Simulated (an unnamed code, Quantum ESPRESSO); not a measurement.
# Pb(110), 7 layers: vacuum level and surface dipole, part 2 of 7

Aim: the work function of each face of Pb(110), 7 layers, and how it moves with functional, pseudopotentials and boundary condition.

Quantum ESPRESSO 7.5; plane-wave DFT, PBE, GBRV ultrasoft pseudopotentials; geometry and cross-check by the unnamed code with PAW datasets.

So far. Step 2 (Geometry from the unnamed code): The relaxation lowers the energy by 10 meV an atom. Held were the atoms numbered 3, 4 and 5; the forces quoted are those on the free ones.

### Step 3. Self-consistent run

The work function is the vacuum level less the Fermi level, so the run needs a vacuum wide enough for a flat potential.

Level of this step: plane-wave DFT, PBE, GBRV ultrasoft pseudopotentials (Quantum ESPRESSO 7.5).

The input, scf.in:

```
&control
  prefix = 'scf'
  outdir = './out'
  pseudo_dir = './pseudo'
  calculation = 'scf'
  tprnfor = .true.
/
&system
  ibrav = 0
  nat = 7
  ntyp = 1
  ecutwfc = 40
  ecutrho = 200
  occupations = 'smearing'
  smearing = 'mv'
  degauss = 0.02
/
&electrons
  conv_thr = 1e-07
  mixing_beta = 0.4
  electron_maxstep = 120
  mixing_mode = 'local-TF'
/
ATOMIC_SPECIES
  Pb  207.2000  pb_pbe_v1.uspp.F.UPF
CELL_PARAMETERS angstrom
  4.95000000000000 0.00000000000000 0.00000000000000
  0.00000000000000 3.50017856690000 0.00000000000000
  0.00000000000000 0.00000000000000 26.50053570060000
ATOMIC_POSITIONS crystal
  Pb  0.000000000000 0.000000000000 0.305859260652
  Pb  0.500000000000 0.500000000000 0.362804965175
  Pb  0.000000000000 0.000000000000 0.433960230000
  Pb  0.500000000000 0.500000000000 0.500000000000
  Pb  0.000000000000 0.000000000000 0.566039770000
  Pb  0.500000000000 0.500000000000 0.637195036927
  Pb  0.000000000000 0.000000000000 0.694140740928
K_POINTS automatic
  6 8 1 0 0 0
```

The run is started by

```bash
$ OMP_NUM_THREADS=1 mpirun -n 4 pw.x -nk 2 -in scf.in > scf.out
```

Output:

```text
Program PWSCF v.7.5 starts
[citation notice left out]

     Parallel version (MPI & OpenMP), running on       4 processor cores
     Number of MPI processes:                 4
     Threads/MPI process:                     1

     MPI processes distributed on     1 nodes
[...]
Current dimensions of program PWSCF are:
     Max number of different atomic species (ntypx) = 10
     Max number of k-points (npk) =  40000
     Max angular momentum in pseudopotentials (lmaxx) =  4
     Message from routine setup:
     using ibrav=0 with symmetry is DISCOURAGED, use correct ibrav instead

     K-points division:     npool     =       2
     R & G space division:  proc/nbgrp/npool/nimage =       2
     Subspace diagonalization in iterative solution of the eigenvalue problem:
     a serial algorithm will be used

     Parallelization info
     --------------------
     sticks:   dense  smooth     PW     G-vecs:    dense   smooth      PW
     Min         490     395    117                73946    52973    8615
     Max         493     396    118                73949    52982    8634
     Sum         983     791    235               147895   105955   17249

     Using Slab Decomposition

     bravais-lattice index     =            0
     lattice parameter (alat)  =       9.3541  a.u.
     unit-cell volume          =    3098.4654 (a.u.)^3
     number of atoms/cell      =            7
     number of atomic types    =            1
     number of electrons       =        98.00
     number of Kohn-Sham states=           59
     kinetic-energy cutoff     =      40.0000  Ry
     charge density cutoff     =     200.0000  Ry
     scf convergence threshold =      1.0E-07
     mixing beta               =       0.4000
     number of iterations used =            8  local-TF  mixing
     Exchange-correlation= SLA  PW   PBE  PBE
                           (   1   4   3   4   0   0   0)

     celldm(1)=   9.354144  celldm(2)=   0.000000  celldm(3)=   0.000000
     celldm(4)=   0.000000  celldm(5)=   0.000000  celldm(6)=   0.000000

     crystal axes: (cart. coord. in units of alat)
               a(1) = (   1.000000   0.000000   0.000000 )
               a(2) = (   0.000000   0.707107   0.000000 )
               a(3) = (   0.000000   0.000000   5.353644 )

     reciprocal axes: (cart. coord. in units 2 pi/alat)
               b(1) = (  1.000000  0.000000  0.000000 )
               b(2) = (  0.000000  1.414214  0.000000 )
               b(3) = (  0.000000  0.000000  0.186789 )

     PseudoPot. # 1 for Pb read from file:
     ./pseudo/pb_pbe_v1.uspp.F.UPF
     Pseudo is Ultrasoft + core correction, Zval = 14.0
     Generated by new atomic code, or converted to UPF format
     Using radial grid of  899 points,  6 beta functions with:
                l(1) =   0
                l(2) =   0
                l(3) =   1
                l(4) =   1
                l(5) =   2
                l(6) =   2
     Q(r) pseudized with  6 coefficients,  rinner =    1.000   1.000   1.000
                                                       1.000   1.000

     atomic species   valence    mass     pseudopotential
     Pb               14.00   207.20000     Pb( 1.00)

      8 Sym. Ops., with inversion, found

   Cartesian axes

     site n.     atom                  positions (alat units)
         1        Pb     tau(   1) = (   0.0000000   0.0000000   1.6374615  )
         2        Pb     tau(   2) = (   0.5000000   0.3535534   1.9423285  )
         3        Pb     tau(   3) = (   0.0000000   0.0000000   2.3232684  )
         4        Pb     tau(   4) = (   0.5000000   0.3535534   2.6768218  )
         5        Pb     tau(   5) = (   0.0000000   0.0000000   3.0303752  )
         6        Pb     tau(   6) = (   0.5000000   0.3535534   3.4113151  )
         7        Pb     tau(   7) = (   0.0000000   0.0000000   3.7161821  )

     number of k points=    20  Marzari-Vanderbilt smearing, width (Ry)=  0.0200
                       cart. coord. in units 2pi/alat
        k(    1) = (   0.0000000   0.0000000   0.0000000), wk =   0.0416667
        k(    2) = (   0.0000000   0.1767767   0.0000000), wk =   0.0833333
        k(    3) = (   0.0000000   0.3535534   0.0000000), wk =   0.0833333
        k(    4) = (   0.0000000   0.5303301   0.0000000), wk =   0.0833333
        k(    5) = (   0.0000000  -0.7071068   0.0000000), wk =   0.0416667
        k(    6) = (   0.1666667   0.0000000   0.0000000), wk =   0.0833333
        k(    7) = (   0.1666667   0.1767767   0.0000000), wk =   0.1666667
        k(    8) = (   0.1666667   0.3535534   0.0000000), wk =   0.1666667
        k(    9) = (   0.1666667   0.5303301   0.0000000), wk =   0.1666667
        k(   10) = (   0.1666667  -0.7071068   0.0000000), wk =   0.0833333
[...]
k(   20) = (  -0.5000000  -0.7071068   0.0000000), wk =   0.0416667

     Dense  grid:   147895 G-vectors     FFT dimensions: (  45,  30, 225)

     Smooth grid:   105955 G-vectors     FFT dimensions: (  40,  27, 216)

     Check: negative core charge=   -0.000007

     Initial potential from superposition of free atoms

     starting charge      97.9835, renormalised to      98.0000

     negative rho (up, down):  1.151E-01 0.000E+00
     Starting wfcs are   63 randomized atomic wfcs

     Self-consistent Calculation

     iteration #  1     ecut=    40.00 Ry     beta= 0.40
     Davidson diagonalization with overlap
     ethr =  1.00E-02,  avg # of iterations =  2.6

     Threshold (ethr) on eigenvalues was too large:
     Diagonalizing with lowered threshold

     Davidson diagonalization with overlap
     ethr =  7.68E-05,  avg # of iterations =  5.5

     negative rho (up, down):  1.133E-01 0.000E+00

     total energy              =   -1149.05157485 Ry
     estimated scf accuracy    <       0.09136596 Ry

     iteration #  2     ecut=    40.00 Ry     beta= 0.40
[...]
negative rho (up, down):  1.118E-01 0.000E+00

[...]
total energy              =   -1149.03741118 Ry
     estimated scf accuracy    <       0.05868118 Ry

     iteration #  3     ecut=    40.00 Ry     beta= 0.40
[...]
negative rho (up, down):  1.133E-01 0.000E+00

[...]
total energy              =   -1149.04298849 Ry
     estimated scf accuracy    <       0.00422899 Ry

     iteration #  4     ecut=    40.00 Ry     beta= 0.40
[...]
negative rho (up, down):  1.143E-01 0.000E+00

[...]
total energy              =   -1149.04250760 Ry
     estimated scf accuracy    <       0.00343548 Ry

     iteration #  5     ecut=    40.00 Ry     beta= 0.40
[...]
negative rho (up, down):  1.122E-01 0.000E+00

[...]
total energy              =   -1149.04265286 Ry
     estimated scf accuracy    <       0.00128008 Ry

     iteration #  6     ecut=    40.00 Ry     beta= 0.40
[...]
negative rho (up, down):  1.140E-01 0.000E+00

[...]
total energy              =   -1149.04262864 Ry
     estimated scf accuracy    <       0.00053400 Ry

     iteration #  7     ecut=    40.00 Ry     beta= 0.40
[...]
negative rho (up, down):  1.204E-01 0.000E+00

[...]
total energy              =   -1149.04297136 Ry
     estimated scf accuracy    <       0.00024688 Ry

     iteration #  8     ecut=    40.00 Ry     beta= 0.40
[...]
negative rho (up, down):  1.200E-01 0.000E+00

[...]
total energy              =   -1149.04303175 Ry
     estimated scf accuracy    <       0.00002973 Ry

     iteration #  9     ecut=    40.00 Ry     beta= 0.40
[...]
negative rho (up, down):  1.187E-01 0.000E+00

[...]
total energy              =   -1149.04306755 Ry
     estimated scf accuracy    <       0.00000738 Ry

     iteration # 10     ecut=    40.00 Ry     beta= 0.40
[...]
negative rho (up, down):  1.186E-01 0.000E+00

[...]
total energy              =   -1149.04307021 Ry
     estimated scf accuracy    <       0.00000118 Ry

     iteration # 11     ecut=    40.00 Ry     beta= 0.40
[...]
negative rho (up, down):  1.188E-01 0.000E+00

[...]
End of self-consistent calculation

          k = 0.0000 0.0000 0.0000 ( 13283 PWs)   bands (ev):

   -13.9955 -13.9303 -13.9259 -13.8865 -13.8833 -13.8583 -13.8507 -13.8469
   -13.8337 -13.8186 -13.8022 -13.8011 -13.7937 -13.7889 -13.7680 -13.7678
   -13.7420 -13.7363 -13.7259 -13.7144 -13.7116 -13.7007 -13.6994 -13.6992
   -13.6717 -13.6675 -13.6253 -13.6242 -13.6233 -13.5884 -13.5882 -13.5773
   -13.5549 -13.5055 -13.5029  -8.2678  -7.7315  -6.8604  -5.4181  -4.1230
    -3.5316  -3.4556   0.2659   0.9241   1.6605   1.9075   1.9653   3.1185
     3.1601   3.7909   4.4500   5.1739   5.5669   5.9245   6.1798   6.4111
     6.6330   7.1258   7.5158

          k = 0.0000 0.1768 0.0000 ( 13305 PWs)   bands (ev):

   -13.9604 -13.9131 -13.8984 -13.8887 -13.8873 -13.8569 -13.8421 -13.8418
   -13.8274 -13.8231 -13.8108 -13.8031 -13.8002 -13.7957 -13.7766 -13.7534
   -13.7465 -13.7425 -13.7308 -13.7287 -13.7100 -13.7026 -13.6957 -13.6822
   -13.6622 -13.6510 -13.6492 -13.6154 -13.6128 -13.5890 -13.5829 -13.5607
   -13.5569 -13.5141 -13.5064  -8.0681  -7.5333  -6.6664  -5.2398  -3.9881
    -3.4578  -3.4210   0.5129   1.1612   1.7048   2.0018   2.1836   3.1404
     3.2961   3.9668   4.1032   4.6313   4.7194   5.1972   5.6072   6.0283
     6.5966   6.7655   7.0290

          k = 0.0000 0.3536 0.0000 ( 13267 PWs)   bands (ev):

   -13.9456 -13.9346 -13.9089 -13.8725 -13.8716 -13.8691 -13.8597 -13.8367
   -13.8275 -13.8238 -13.8184 -13.8135 -13.7995 -13.7868 -13.7676 -13.7504
   -13.7438 -13.7420 -13.7271 -13.7086 -13.6940 -13.6881 -13.6637 -13.6509
   -13.6378 -13.6351 -13.6253 -13.6066 -13.5940 -13.5813 -13.5799 -13.5503
   -13.5492 -13.5155 -13.5145  -7.4708  -6.9414  -6.0901  -4.7242  -3.6555
    -3.4636  -3.3607   1.2358   1.4590   1.8083   1.8542   2.1430   2.5851
     2.8162   3.5016   3.6090   4.1289   4.4513   4.9136   5.1855   5.4378
     6.0873   6.2031   6.2216

          k = 0.0000 0.5303 0.0000 ( 13226 PWs)   bands (ev):

   -13.9893 -13.9709 -13.9129 -13.9053 -13.8953 -13.8930 -13.8770 -13.8712
   -13.8576 -13.8456 -13.8248 -13.8213 -13.8072 -13.7838 -13.7482 -13.7401
   -13.7210 -13.7147 -13.6969 -13.6598 -13.6569 -13.6481 -13.6386 -13.6370
   -13.6060 -13.5921 -13.5917 -13.5804 -13.5784 -13.5464 -13.5412 -13.5409
   -13.5408 -13.5165 -13.5124  -6.4998  -5.9863  -5.1756  -4.0563  -3.9910
    -3.7078  -3.4692   0.6681   1.0516   1.4073   1.4390   2.3878   2.4834
     2.9519   3.3749   3.7930   3.8382   4.2649   4.3592   5.0289   5.0721
     5.4545   5.7029   5.9649

          k = 0.0000-0.7071 0.0000 ( 13202 PWs)   bands (ev):

   -14.0050 -13.9868 -13.9247 -13.9213 -13.9107 -13.9074 -13.8796 -13.8712
   -13.8635 -13.8613 -13.8390 -13.8313 -13.8167 -13.8053 -13.7391 -13.7377
   -13.7219 -13.7046 -13.6505 -13.6502 -13.6416 -13.6415 -13.6231 -13.6207
   -13.6003 -13.5754 -13.5753 -13.5681 -13.5543 -13.5455 -13.5372 -13.5168
   -13.5152 -13.5129 -13.5109  -5.3587  -5.1514  -4.9360  -4.6084  -4.1710
    -4.0189  -3.5415   0.3998   0.6616   1.4000   1.7679   2.0728   2.1685
     2.1705   3.8655   3.9481   4.3386   4.4083   4.6594   4.7623   4.8889
     5.0472   5.4210   5.4920

          k = 0.1667 0.0000 0.0000 ( 13279 PWs)   bands (ev):

   -13.9870 -13.9237 -13.9210 -13.8787 -13.8787 -13.8580 -13.8553 -13.8424
   -13.8315 -13.8289 -13.8046 -13.8042 -13.7990 -13.7955 -13.7883 -13.7661
   -13.7613 -13.7313 -13.7258 -13.7256 -13.7164 -13.7036 -13.6994 -13.6906
   -13.6489 -13.6457 -13.6453 -13.6187 -13.6168 -13.5854 -13.5744 -13.5688
   -13.5651 -13.5116 -13.5100  -8.0912  -7.5574  -6.6969  -5.3168  -4.2794
    -4.1976  -4.0436   0.3828   0.7115   1.1340   1.5101   2.8537   3.1164
     3.8189   4.3304   4.5333   5.4472   5.7837   6.0201   6.3802   6.5388
     7.2175   7.2874   7.3647

[...]
the Fermi energy is     3.2208 ev

!    total energy              =   -1149.04307140 Ry
     estimated scf accuracy    <       0.00000009 Ry
     smearing contrib. (-TS)   =       0.00013825 Ry
     internal energy E=F+TS    =   -1149.04320965 Ry

     The total energy is F=E-TS. E is the sum of the following terms:
     one-electron contribution =   -4976.94914915 Ry
     hartree contribution      =    2534.85925316 Ry
     xc contribution           =    -443.60401215 Ry
     ewald contribution        =    1736.65069850 Ry

     convergence has been achieved in  11 iterations

     negative rho (up, down):  1.188E-01 0.000E+00

     Forces acting on atoms (cartesian axes, Ry/au):

     atom    1 type  1   force =     0.00000000    0.00000000    0.00024795
     atom    2 type  1   force =     0.00000000    0.00000000    0.00034384
     atom    3 type  1   force =     0.00000000    0.00000000   -0.00812039
     atom    4 type  1   force =     0.00000000    0.00000000    0.00000000
     atom    5 type  1   force =     0.00000000    0.00000000    0.00812039
     atom    6 type  1   force =     0.00000000    0.00000000   -0.00034384
     atom    7 type  1   force =     0.00000000    0.00000000   -0.00024795

     Total force =     0.011500     Total SCF correction =     0.001003

[...]
=------------------------------------------------------------------------------=
   JOB DONE.
=------------------------------------------------------------------------------=
```

This step gave:

| Item | Value |
| --- | --- |
| free energy | -15633.5274 eV |
| Fermi energy | 3.221 eV |

The run needed 11 iterations to bring the estimated error under 1e-07 Ry; the largest force on any atom, held or free, is 0.21 eV/Å.

### Step 4. Potential by pp.x

The vacuum level is read from the electrostatic potential (plot_num = 11), averaged over planes.

The input, pot.in:

```
&inputpp
  prefix = 'scf'
  outdir = './out'
  filplot = 'pot.dat'
  plot_num = 11
/
```

The run is started by

```bash
$ OMP_NUM_THREADS=1 mpirun -n 4 pp.x -in pot.in > pot.out
```

Output:

```text
[banner, memory and clock lines left out]
Program POST-PROC v.7.5 starts

          URL

     ./out/scf.save/

     IMPORTANT: XC functional enforced from input :
     Exchange-correlation= PBE
                           (   1   4   3   4   0   0   0)
     Any further DFT definition will be discarded
     Please, verify this is what you really want

     Check: negative core charge=   -0.000007

     negative rho (up, down):  1.188E-01 0.000E+00

     Calling punch_plot, plot_num =  11
     Writing data to file  pot.dat
     Message from routine chdens:
     namelist plot not found or invalid, exiting
```

This step gave:

| Item | Value |
| --- | --- |
| work function of the upper face | 3.710 eV |
| slope of the potential above | 3.86e-4 eV/Å |
| upper vacuum line continued to the top atoms, over the Fermi level | 3.707 eV |
| work function of the lower face | 3.710 eV |
| slope of the potential below | -2.63e-4 eV/Å |
| lower vacuum line continued to the bottom atoms, over the Fermi level | 3.708 eV |

Electrostatic potential energy of an electron; zero at the Fermi level. The potential energy, planar mean by z:

z (Å), potential energy, planar mean (eV) and a bar from the least value:
```
      0.0       3.71 ##############################
      0.5       3.71 ##############################
      1.0       3.71 ##############################
      1.5       3.71 ##############################
      2.0       3.71 ##############################
      2.5       3.71 ##############################
      3.0       3.71 ##############################
      3.5       3.71 ##############################
      4.0       3.71 ##############################
      4.5       3.70 ##############################
      5.0       3.69 ##############################
      5.5       3.65 ##############################
      6.0       3.53 ##############################
      6.5       3.12 #############################
      7.0       1.67 #########################
      7.5      -3.48 #############
      8.0      -8.68 #
      8.5      -7.90 ###
      9.0      -6.84 #####
      9.5      -9.11 
     10.0      -6.90 #####
     10.5      -2.62 ###############
     11.0      -5.74 ########
     11.5      -8.93 
     12.0      -6.16 #######
     12.5      -4.23 ###########
     13.0      -8.26 ##
     13.5      -8.27 ##
     14.0      -4.23 ###########
     14.5      -6.15 #######
     15.0      -8.93 
     15.5      -5.75 ########
     16.0      -2.62 ###############
     16.5      -6.89 #####
     17.0      -9.11 
     17.5      -6.85 #####
     18.0      -7.90 ###
     18.5      -8.68 #
     19.0      -3.49 #############
     19.5       1.67 #########################
     20.0       3.12 #############################
     20.5       3.53 ##############################
     21.0       3.65 ##############################
     21.5       3.69 ##############################
     22.0       3.70 ##############################
     22.5       3.71 ##############################
     23.0       3.71 ##############################
     23.5       3.71 ##############################
     24.0       3.71 ##############################
     24.5       3.71 ##############################
     25.0       3.71 ##############################
     25.5       3.71 ##############################
     26.0       3.71 ##############################
```

Electrostatic potential energy in the ca plane at fractional y = 0.000, with atoms of Pb within 0.2 Å of it. With pseudopotentials it is smooth inside the atoms' cores, unlike the true potential.

Values in eV, 7 rows by 16 columns, each cell a mean:
```
-44 -43  -1 -22 -57 -11  -3 -49 -37  -1 -27 -55  -7   3   4   4
 -6  -6   2  -2  -9   0   1  -7  -5   2  -3  -9   1   3   4   4
  3   2   2   2   2   2   2   2   2   2   2   2   3   4   4   4
  3   2   1   2   3   2   1   3   3   1   2   3   4   4   4   4
  2   1   2   2   1   2   2   1   1   2   1   1   3   4   4   4
-15 -15   1  -6 -21  -2   1 -17 -12   1  -8 -20  -1   3   4   4
-52 -51  -2 -27 -66 -14  -4 -57 -45  -1 -34 -64 -10   3   4   4
```
Columns run along c (16.0 Å, from fractional 0.28 to 0.88 of the cell; values clipped at the 3rd and 97th percentile), rows up along a (5.0 Å). Atoms in or near the plane, at fractional coordinates: Pb at (0.31, 0.00), Pb at (0.43, 0.00), Pb at (0.57, 0.00), Pb at (0.69, 0.00).

The vacuum is flat to 0.4 meV/Å, so its level is well defined. Inside the slab the curve depends on the local part of the pseudopotentials; only the vacuum level has a meaning of its own.

[end of part 2 of 7]

[Logs are printed without paths, hosts, clocks, repeated set-up lines and the standing remarks that a program may print on its own settings, such as how far it seeks lower states.]

[Hosts, paths, dates, database ids (printed as entryN), source tags and the programs' standing remarks are cut or masked in the printed files.]

[Maps of the electrostatic potential energy from the unnamed code leave out the sawtooth potential of an applied field or a dipole correction, so their vacuum need not be flat; planar profiles and work functions include it.]
